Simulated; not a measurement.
# The 2H-MoSTe bilayer (2H stacking) under a gate, part 2 of 3

How does the 2H-MoSTe bilayer (2H stacking) take up charge from its gate?

Plane-wave DFT, PBE-D3(BJ), built-in PAW.

So far. Step 2 (Relaxation): The lattice constant a goes from 3.365 to 3.324 Å.

## (3) Gated layer, added electrons 0, start network

The slab is cut off from its images along the normal. A charged sheet stands for each gate, the layer takes the opposite charge, and a barrier ahead of the sheet keeps electrons from leaking to it. The uncharged case sets the zero; a dense mesh is needed because few carriers fill a small part of the zone.

The cell differs from the one that the last finished run ended in (c 51.249 → 49.933 Å).

The input, input.yaml:

```yaml
crystal:
  lattice:
    - [3.3239793962, 0.0, 0.0]
    - [-1.6619896981, 2.8786505987, 0.0]
    - [0.0, 0.0, 49.9329025222]
  atoms:
    - { symbol: Te, position: [0.3333333333, 0.6666666667, 0.4015388449] }
    - { symbol: Mo, position: [0.0, 0.0, 0.4398302584] }
    - { symbol: S, position: [0.3333333333, 0.6666666667, 0.4694339173] }
    - { symbol: Te, position: [0.0, 0.0, 0.5305691993] }
    - { symbol: Mo, position: [0.3333333333, 0.6666666667, 0.5689179267] }
    - { symbol: S, position: [0.0, 0.0, 0.5984611551] }
  periodic: [true, true, false]
  symmetry: { detect: true }
kpoints:
  mp_grid: { grid: [48, 48, 1] }
  band_path:
    path: [[0, 0, 0], [0.5, 0, 0], [0.33333333, 0.33333333, 0], [0, 0, 0]]
    npoints: 16
hamiltonian:
  xc: pbe
  dispersion: d3bj
scf:
  occupations: { method: fermi_dirac, width: 0.02585 }
  convergence: { dr2_threshold: 1.0e-10 }
output:
  forces: true
  eigenvalues: true
  dos: { projected: true, e_range: [-3, 3], de: 0.01 }
  write_potential: true
  write_density: true
  volumetric_format: npy
  elf: true
external_charges:
  - { charge: 0, barrier: 10, axis: 3, height: 33.383, sigma: 0.25 }
```

Started as:

```console
> dft run input.yaml --threads 4 --pin off --max-ram 16384MiB --backend cpu --events-out ev --progress --plain --runs-dir out
```

Numbers of over 12 decimals in the logs are rounded to 6 here.

Log:

```text
[...]
Crystal: 6 atoms, lattice volume = 477.787 Å³
Basis set: ecut = 420 eV, 9479 PW (Γ), exchange–correlation on 48×48×720 points (8 copies of the dense FFT grid, shifted against one another)
Bands: 44, of which v1, the nominal top of the filled ones, is band 36 counted from 1 (35 counted from 0)
Symmetry: 6 space group operations
[...]
k-points: 217 of 2304 (time reversal used)
[...]
SCF iter   1: F=—  HF=-25681.686298 eV  |F-HF|=—  |Δ(HF+E_count)|=         —  Δρ=3.24e-3  dr2=6.61e-1  ethr=1.77e-3  ⟨swp⟩=21.4  Hψ=75242  notcnv=0  defer=7
[...]
SCF iter  21: F=-25681.626176 eV  HF=-25681.626176 eV  |F-HF|=6.40e-10  |Δ(HF+E_count)|=  7.49e-10  Δρ=6.38e-8  dr2=5.25e-11  ethr=1.00e-12  ⟨swp⟩=24.1  Hψ=87808  notcnv=0
SCF 1 converged in 21 iterations: F = -25681.626176 eV  dr2 = 5.25e-11
[...]
NSCF: frozen V_eff on 49 k-points
[...]
SCF converged after 21 iterations
Free energy (F): -25681.626176 eV
[...]
Internal energy: -25681.624353 eV  (E = F + TS)
E sigma→0 (E₀):  -25681.625265 eV
Entropy (-TS):   -0.001823 eV (-0.304 meV/atom)
Fermi energy:    -4.564941 eV
[...]
--- Forces (eV/Å), atoms and charges each counted from 1 ---
  atom   1  Te    -0.00000000    -0.00000000     0.00508707
  atom   2  Mo    -0.00000000     0.00000000    -0.01606841
  atom   3  S      0.00000000    -0.00000000     0.01140469
  atom   4  Te    -0.00000000     0.00000000     0.00612656
  atom   5  Mo     0.00000000    -0.00000000    -0.02608599
  atom   6  S      0.00000000     0.00000000     0.01520722
  external charge   1     0.00000000     0.00000000     0.00432908
  max |Σ_I F_I| component, the external charges' with the atoms': 2.01e-7 eV/Å
--- Band table (eV; the first three rows and the last of 217) ---
  k-point 0: bands = [... 32 lower, -5.5412, -5.5412, -5.1822, -4.5824, -3.1241, -3.1241, -2.0064, -2.0064, ... 4 higher]
  k-point 1: bands = [... 32 lower, -5.5582, -5.5472, -5.1801, -4.5855, -3.1300, -3.1196, -2.0175, -2.0016, ... 4 higher]
  k-point 2: bands = [... 32 lower, -5.6052, -5.5648, -5.1793, -4.5947, -3.1459, -3.1071, -2.1225, -2.0472, ... 4 higher]
  k-point 216: bands = [... 32 lower, -7.5866, -6.6919, -6.0004, -4.9799, -4.4752, -3.6049, -3.4379, -2.7798, ... 4 higher]
```

Wall time 3.9 min (4 threads of Arm Neoverse V2, shared host); peak memory 3 GiB.

Reading the cycles: dr2 is the Hartree energy of the density residual (eV), the measure of convergence; HF is the Harris–Foulkes estimate of the energy, which meets the free energy F at convergence.

Numbers from this step:

```
energy at zero smearing                                                             : -25681.6253 eV
gap along the path                                                                  : 0.05464 eV
smallest direct gap along the path                                                  : 0.5047 eV
gap, the smaller of path and mesh                                                   : 0.05464 eV
potential beyond the upper barrier and gate, less the barrier, from the Fermi level : 5.800 eV
```

Running mean over a fixed 2.6 Å (it still follows the layers) of the planar mean; beyond a gate it holds the 10 eV model barrier. Electron's electrostatic potential energy less the Fermi level against z:

| z (Å) | electron's electrostatic potential energy less the Fermi level (eV) |
| --- | --- |
| 4 | 3.33 |
| 6 | 3.33 |
| 8 | 3.33 |
| 10 | 3.33 |
| 12 | 3.33 |
| 14 | 3.33 |
| 16 | 3.33 |
| 18 | 2.04 |
| 20 | -3.91 |
| 22 | -10.8 |
| 24 | -2.66 |
| 26 | -1.43 |
| 28 | -9.21 |
| 30 | -3.93 |
| 32 | 5.62 |
| 34 | 13.1 |
| 36 | 15.8 |
| 38 | 15.8 |
| 40 | 15.8 |
| 42 | 15.8 |
| 44 | 15.8 |
| 46 | 15.8 |

The density of states has structure finer than the step of the table below, so its rows give means over 0.2 eV, whole bins alone (the curve runs from -3 to 2.02 eV). Peaks (eV: height): -2.70: 8.70, -2.07: 8.12, -1.59: 19.1, -1.47: 10.7, -0.59: 8.75, 0.80: 8.82, 1.83: 10.5.

Table of density of states by energy, zero at the Fermi level of the run, which the smearing sets inside the gap; means over each step:

| energy (eV) | density of states (states/eV a cell) |
| --- | --- |
| -2.8 | 6.04 |
| -2.6 | 3.48 |
| -2.4 | 3.63 |
| -2.2 | 3.78 |
| -2.0 | 5.89 |
| -1.8 | 4.44 |
| -1.6 | 7.18 |
| -1.4 | 3.80 |
| -1.2 | 3.00 |
| -1.0 | 1.75 |
| -0.8 | 1.28 |
| -0.6 | 5.35 |
| -0.4 | 2.99 |
| -0.2 | 0.783 |
| 0.0 | 1.01 |
| 0.2 | 4.23 |
| 0.4 | 2.75 |
| 0.6 | 1.73 |
| 0.8 | 4.70 |
| 1.0 | 4.61 |
| 1.2 | 4.80 |
| 1.4 | 4.47 |
| 1.6 | 3.32 |
| 1.8 | 7.56 |

Projected DOS per atom over height of the atomic layer and energy from the Fermi level. Layers: Te Mo S Te Mo S from below.

Ten even steps from '_' (0.00 states/eV) to '@' (3.03 states/eV), each cell a mean:
```
__::..::%%..
..==::..%%..
__--::__--__
..==::..++__
::##..__..__
::@@..______
..==________
::%%..______
..==________
________....
______..==..
______--@@--
________..__
______..==__
______::==__
::@@::::::..
..==..--::::
..::..++----
..++__::....
..--__......
::::....----
==::--..----
```
Columns: height of the atomic layer (Å) from 20.1 to 29.9 (not evenly spaced); rows upwards: energy from the Fermi level (eV) from -2.98 to 2.02.

The electronic bands at the labelled points (eV, zero at the Fermi level of the run, which the smearing sets inside the gap):

| point | band 33 | band 34 | band 35 | band 36 | band 37 | band 38 | band 39 | band 40 |
| --- | --- | --- | --- | --- | --- | --- | --- | --- |
| Γ | -0.98 | -0.98 | -0.62 | -0.02 | 1.44 | 1.44 | 2.56 | 2.56 |
| halfway | -1.99 | -1.62 | -1.13 | -0.69 | 0.31 | 1.08 | 1.31 | 1.87 |
| M | -1.91 | -1.66 | -0.82 | -0.59 | 0.63 | 0.70 | 1.67 | 1.82 |
| halfway | -2.43 | -2.07 | -1.46 | -0.42 | 0.38 | 1.07 | 1.39 | 1.68 |
| K | -3.02 | -2.13 | -1.44 | -0.41 | 0.09 | 0.96 | 1.13 | 1.79 |
| halfway | -1.83 | -1.61 | -1.57 | -0.51 | 0.10 | 0.83 | 1.01 | 1.67 |
| Γ | -0.98 | -0.98 | -0.62 | -0.02 | 1.44 | 1.44 | 2.56 | 2.56 |

Electrostatic potential energy in the ca plane at fractional y = 0.667, with atoms of Te and S and Mo within 0.2 Å of it. With pseudopotentials it is smooth inside the atoms' cores, unlike the true potential.

Ten even steps from '0' (-45 eV) to '9' (-1 eV), each cell a mean:
```
99999999999999999988888755789999999865689999
99999999999999999999998755789999999765689999
99999999999999999887788777788999999876788888
99999999999999999755558888875579999988887423
99999999999999998579856898730037999999984000
99999999999999997599975899611216999999972000
99999999999999997599965898711117999999983000
99999999999999998557647888852258999998886200
99999999999999999865678877887889999877788766
```
Columns run along c (16.0 Å, from fractional 0.26 to 0.58 of the cell; values clipped at the 3rd and 97th percentile), rows up along a (3.3 Å). Atoms in or near the plane, at fractional coordinates: Te at (0.40, 0.33), S at (0.47, 0.33), Mo at (0.57, 0.33).

Valence density in the ca plane at fractional y = 0.667, with atoms of Te and S and Mo within 0.2 Å of it. It is the smooth field of the valence electrons, not physical close to the nuclei.

Ten steps, logarithmic in the rise over the least value, from '0' (0 e/Å³) to '9' (14 e/Å³), each cell a mean:
```
00000000000000000112222233221110001233322222
00000000000000000111222233221100001233322112
00000000000000001122222233222211001223322222
00000000000000001245432222234332101122223455
00000000000000012478753222344443100111224677
00000000000000012589963212343343200011125788
00000000000000012489963212344443100011225788
00000000000000012356643222344432100112223566
00000000000000001233332222233321001222222333
```
Columns run along c (16.0 Å, from fractional 0.26 to 0.58 of the cell), rows up along a (3.3 Å). Atoms in or near the plane, at fractional coordinates: Te at (0.40, 0.33), S at (0.47, 0.33), Mo at (0.57, 0.33).

ELF in the ca plane at fractional y = 0.667, with atoms of Te and S and Mo within 0.2 Å of it. It is the smooth field of the valence electrons, not physical close to the nuclei.

Ten even steps from '0' (0.00) to '9' (0.91), each cell a mean:
```
00000000000123444322321232100466555542236788
00000000000012333212321121001476555543346788
00000000002355555532223565410366556532224777
00000000135786545652136888851134555334532454
00000001358975212453248757993012333257774222
00000001468974000343257404995000122366475211
00000001368974101453258626994001232267675221
00000000247886434553237889972023454336753343
00000000013676555642224788630245555422323666
```
Columns run along c (16.0 Å, from fractional 0.29 to 0.61 of the cell), rows up along a (3.3 Å). Atoms in or near the plane, at fractional coordinates: Te at (0.40, 0.33), S at (0.47, 0.33), Mo at (0.57, 0.33).

The gap, the smaller of path and mesh, is 0.055 eV.

## (4) Gated layer, added electrons 1×10¹³ per cm²

input.yaml, as its differences from that of step 3:

```diff
@@ -14,2 +14,3 @@
   symmetry: { detect: true }
+total_charge: -0.009569
 kpoints:
@@ -28,3 +29,2 @@
   eigenvalues: true
-  dos: { projected: true, e_range: [-3, 3], de: 0.01 }
   write_potential: true
@@ -32,4 +32,4 @@
   volumetric_format: npy
-  elf: true
 external_charges:
   - { charge: 0, barrier: 10, axis: 3, height: 33.383, sigma: 0.25 }
+  - { charge: 0.009569, axis: 3, height: 34.883, sigma: 0.5 }
```

Log:

```text
[...]
Crystal: 6 atoms, lattice volume = 477.787 Å³
Basis set: ecut = 420 eV, 9479 PW (Γ), exchange–correlation on 48×48×720 points (8 copies of the dense FFT grid, shifted against one another)
Bands: 44, of which v1, the nominal top of the filled ones, is band 36 counted from 1 (35 counted from 0)
Symmetry: 6 space group operations
[...]
k-points: 217 of 2304 (time reversal used)
[...]
SCF iter   1: F=—  HF=-25683.917562 eV  |F-HF|=—  |Δ(HF+E_count)|=         —  Δρ=3.46e-2  dr2=1.08e1  ethr=3.10e-3  ⟨swp⟩=22.2  Hψ=76696  notcnv=0
[...]
SCF iter  21: F=-25681.678411 eV  HF=-25681.678411 eV  |F-HF|=5.82e-10  |Δ(HF+E_count)|=  1.53e-10  Δρ=7.35e-8  dr2=6.43e-11  ethr=1.00e-12  ⟨swp⟩=26.1  Hψ=89153  notcnv=0
SCF 1 converged in 21 iterations: F = -25681.678411 eV  dr2 = 6.43e-11
[...]
SCF converged after 21 iterations
Free energy (F): -25681.678411 eV
[...]
Internal energy: -25681.676950 eV  (E = F + TS)
E sigma→0 (E₀):  -25681.677681 eV
Entropy (-TS):   -0.001461 eV (-0.243 meV/atom)
Fermi energy:    -4.194746 eV
[...]
--- Forces (eV/Å), atoms and charges each counted from 1 ---
  atom   1  Te     0.00000000    -0.00000000     0.00236192
  atom   2  Mo     0.00000000     0.00000000    -0.01190602
  atom   3  S      0.00000000    -0.00000000     0.00949580
  atom   4  Te     0.00000000     0.00000000     0.00790369
  atom   5  Mo     0.00000000    -0.00000000    -0.04879495
  atom   6  S      0.00000000     0.00000000     0.03690602
  external charge   1     0.00000000     0.00000000     0.00489875
  external charge   2     0.00000000     0.00000000    -0.00086555
  max |Σ_I F_I| component, the external charges' with the atoms': 3.45e-7 eV/Å
--- Band table (eV; the first three rows and the last of 217) ---
  k-point 0: bands = [... 32 lower, -5.1930, -5.1930, -4.8246, -4.2496, -2.7583, -2.7583, -1.6648, -1.6648, ... 4 higher]
  k-point 1: bands = [... 32 lower, -5.2098, -5.1990, -4.8225, -4.2528, -2.7642, -2.7538, -1.6760, -1.6601, ... 4 higher]
  k-point 2: bands = [... 32 lower, -5.2564, -5.2166, -4.8214, -4.2622, -2.7802, -2.7414, -1.7553, -1.7062, ... 4 higher]
  k-point 216: bands = [... 32 lower, -7.2346, -6.3498, -5.6336, -4.6319, -4.1084, -3.2402, -3.0885, -2.4139, ... 4 higher]
```

Elapsed: 4.1 min, on 4 threads; peak memory 3 GiB; 16 min of CPU time.

Numbers from this step:

```yaml
energy_at_zero_smearing: -25681.6777 eV
potential_beyond_the_upper_barrier_and_gate_less_the_barrier_from_the_fermi_level: 5.061 eV
```

Electronic bands along the path, in eV, zero at the Fermi level:

| point | band 33 | band 34 | band 35 | band 36 | band 37 | band 38 | band 39 | band 40 |
| --- | --- | --- | --- | --- | --- | --- | --- | --- |
| Γ | -1.00 | -1.00 | -0.63 | -0.05 | 1.44 | 1.44 | 2.53 | 2.53 |
| halfway | -2.00 | -1.63 | -1.15 | -0.73 | 0.31 | 1.07 | 1.29 | 1.86 |
| M | -1.92 | -1.66 | -0.85 | -0.61 | 0.63 | 0.70 | 1.65 | 1.80 |
| halfway | -2.45 | -2.10 | -1.46 | -0.44 | 0.37 | 1.06 | 1.38 | 1.67 |
| K | -3.04 | -2.15 | -1.44 | -0.44 | 0.09 | 0.95 | 1.11 | 1.78 |
| halfway | -1.86 | -1.63 | -1.58 | -0.54 | 0.09 | 0.82 | 0.99 | 1.66 |
| Γ | -1.00 | -1.00 | -0.63 | -0.05 | 1.44 | 1.44 | 2.53 | 2.53 |

Against the uncharged case this takes +0.74 V.

## (5) Gated layer, added electrons 3×10¹³ per cm²

input.yaml, as its differences from that of step 4:

```diff
@@ -14,3 +14,3 @@
   symmetry: { detect: true }
-total_charge: -0.009569
+total_charge: -0.028706
 kpoints:
@@ -34,2 +34,2 @@
   - { charge: 0, barrier: 10, axis: 3, height: 33.383, sigma: 0.25 }
-  - { charge: 0.009569, axis: 3, height: 34.883, sigma: 0.5 }
+  - { charge: 0.028706, axis: 3, height: 34.883, sigma: 0.5 }
```

Log:

```text
[...]
Crystal: 6 atoms, lattice volume = 477.787 Å³
Basis set: ecut = 420 eV, 9479 PW (Γ), exchange–correlation on 48×48×720 points (8 copies of the dense FFT grid, shifted against one another)
Bands: 44, of which v1, the nominal top of the filled ones, is band 36 counted from 1 (35 counted from 0)
Symmetry: 6 space group operations
[...]
k-points: 217 of 2304 (time reversal used)
[...]
--- Band table (eV; the first three rows and the last of 217) ---
  k-point 0: bands = [... 32 lower, -4.5673, -4.5673, -4.0846, -3.6494, -1.9619, -1.9619, -1.0579, -1.0579, ... 4 higher]
  k-point 1: bands = [... 32 lower, -4.5820, -4.5733, -4.0829, -3.6535, -1.9680, -1.9574, -1.0693, -1.0531, ... 4 higher]
  k-point 2: bands = [... 32 lower, -4.6235, -4.5907, -4.0821, -3.6656, -1.9844, -1.9451, -1.1015, -1.0399, ... 4 higher]
  k-point 216: bands = [... 32 lower, -6.5183, -5.7259, -4.8263, -4.0013, -3.3013, -2.4590, -2.4529, -1.6141, ... 4 higher]
[key lines of the parts left out:]
SCF converged after 20 iterations
Free energy (F): -25681.761696 eV
Fermi energy:    -3.370119 eV
```

Wall time 3.8 min (4 threads); peak memory 3 GiB; 15 min of CPU time.

Against the uncharged case this takes +2.38 V.

## (6) Gated layer, added electrons 6×10¹³ per cm²

input.yaml, as its differences from that of step 5:

```diff
@@ -14,3 +14,3 @@
   symmetry: { detect: true }
-total_charge: -0.028706
+total_charge: -0.057411
 kpoints:
@@ -34,2 +34,2 @@
   - { charge: 0, barrier: 10, axis: 3, height: 33.383, sigma: 0.25 }
-  - { charge: 0.028706, axis: 3, height: 34.883, sigma: 0.5 }
+  - { charge: 0.057411, axis: 3, height: 34.883, sigma: 0.5 }
```

Log:

```text
[...]
Crystal: 6 atoms, lattice volume = 477.787 Å³
Basis set: ecut = 420 eV, 9479 PW (Γ), exchange–correlation on 48×48×720 points (8 copies of the dense FFT grid, shifted against one another)
Bands: 44, of which v1, the nominal top of the filled ones, is band 36 counted from 1 (35 counted from 0)
Symmetry: 6 space group operations
[...]
k-points: 217 of 2304 (time reversal used)
[...]
--- Band table (eV; the first three rows and the last of 217) ---
  k-point 0: bands = [... 32 lower, -3.6607, -3.6607, -3.0310, -2.7225, -0.7595, -0.7595, -0.1816, -0.1816, ... 4 higher]
  k-point 1: bands = [... 32 lower, -3.6731, -3.6666, -3.0275, -2.7294, -0.7658, -0.7551, -0.1939, -0.1769, ... 4 higher]
  k-point 2: bands = [... 32 lower, -3.7084, -3.6838, -3.0199, -2.7504, -0.7830, -0.7429, -0.2282, -0.1637, ... 4 higher]
  k-point 216: bands = [... 32 lower, -5.3820, -4.8135, -3.6054, -3.0862, -2.0809, -1.5485, -1.2775, -0.5343, ... 4 higher]
[key lines of the parts left out:]
SCF converged after 19 iterations
Free energy (F): -25681.830610 eV
Fermi energy:    -2.143745 eV
```

Elapsed: 3.9 min, on 4 threads; peak memory 3 GiB.

Against the uncharged case this takes +4.86 V.

## (7) Gated layer, added electrons 10×10¹³ per cm²

input.yaml, as its differences from that of step 6:

```diff
@@ -14,3 +14,3 @@
   symmetry: { detect: true }
-total_charge: -0.057411
+total_charge: -0.095686
 kpoints:
@@ -34,2 +34,2 @@
   - { charge: 0, barrier: 10, axis: 3, height: 33.383, sigma: 0.25 }
-  - { charge: 0.057411, axis: 3, height: 34.883, sigma: 0.5 }
+  - { charge: 0.095686, axis: 3, height: 34.883, sigma: 0.5 }
```

Log:

```text
[...]
Crystal: 6 atoms, lattice volume = 477.787 Å³
Basis set: ecut = 420 eV, 9479 PW (Γ), exchange–correlation on 48×48×720 points (8 copies of the dense FFT grid, shifted against one another)
Bands: 44, of which v1, the nominal top of the filled ones, is band 36 counted from 1 (35 counted from 0)
Symmetry: 6 space group operations
[...]
k-points: 217 of 2304 (time reversal used)
[...]
--- Band table (eV; the first three rows and the last of 217) ---
  k-point 0: bands = [... 32 lower, -2.4208, -2.4208, -1.8015, -1.3383, 0.7615, 0.7615, 1.0188, 1.0188, ... 4 higher]
  k-point 1: bands = [... 32 lower, -2.4316, -2.4266, -1.7977, -1.3455, 0.7549, 0.7658, 1.0047, 1.0235, ... 4 higher]
  k-point 2: bands = [... 32 lower, -2.4622, -2.4434, -1.7885, -1.3677, 0.7370, 0.7778, 0.9654, 1.0367, ... 4 higher]
  k-point 216: bands = [... 32 lower, -3.8856, -3.5665, -2.0704, -1.8358, -0.5439, -0.3063, 0.1869, 0.7540, ... 4 higher]
[key lines of the parts left out:]
SCF converged after 17 iterations
Free energy (F): -25681.822394 eV
Fermi energy:    -0.621741 eV
```

Wall time 3.6 min (4 threads); peak memory 3 GiB.

Running mean over a fixed 2.6 Å (it still follows the layers) of the planar mean; beyond a gate it holds the 10 eV model barrier. The electron's electrostatic potential energy less the Fermi level by z:

| z (Å) | electron's electrostatic potential energy less the Fermi level (eV) |
| --- | --- |
| 4 | 3.38 |
| 6 | 3.38 |
| 8 | 3.38 |
| 10 | 3.38 |
| 12 | 3.38 |
| 14 | 3.38 |
| 16 | 3.38 |
| 18 | 2.09 |
| 20 | -3.89 |
| 22 | -10.8 |
| 24 | -2.86 |
| 26 | -2.10 |
| 28 | -10.0 |
| 30 | -5.01 |
| 32 | 2.71 |
| 34 | 6.94 |
| 36 | 7.94 |
| 38 | 7.86 |
| 40 | 7.86 |
| 42 | 7.86 |
| 44 | 7.86 |
| 46 | 7.86 |

Against the uncharged case this takes +7.94 V.

(Part 2 of 3 ends here.)

[Logs are printed without paths, hosts, clocks, repeated set-up lines and the standing remarks that a program may print on its own settings, such as how far it seeks lower states.]

[Hosts, paths, dates, database ids (printed as entryN), source tags and the programs' standing remarks are cut or masked in the printed files.]

[Maps of the electrostatic potential energy from the program leave out the sawtooth potential of an applied field or a dipole correction, so their vacuum need not be flat; planar profiles and work functions include it.]
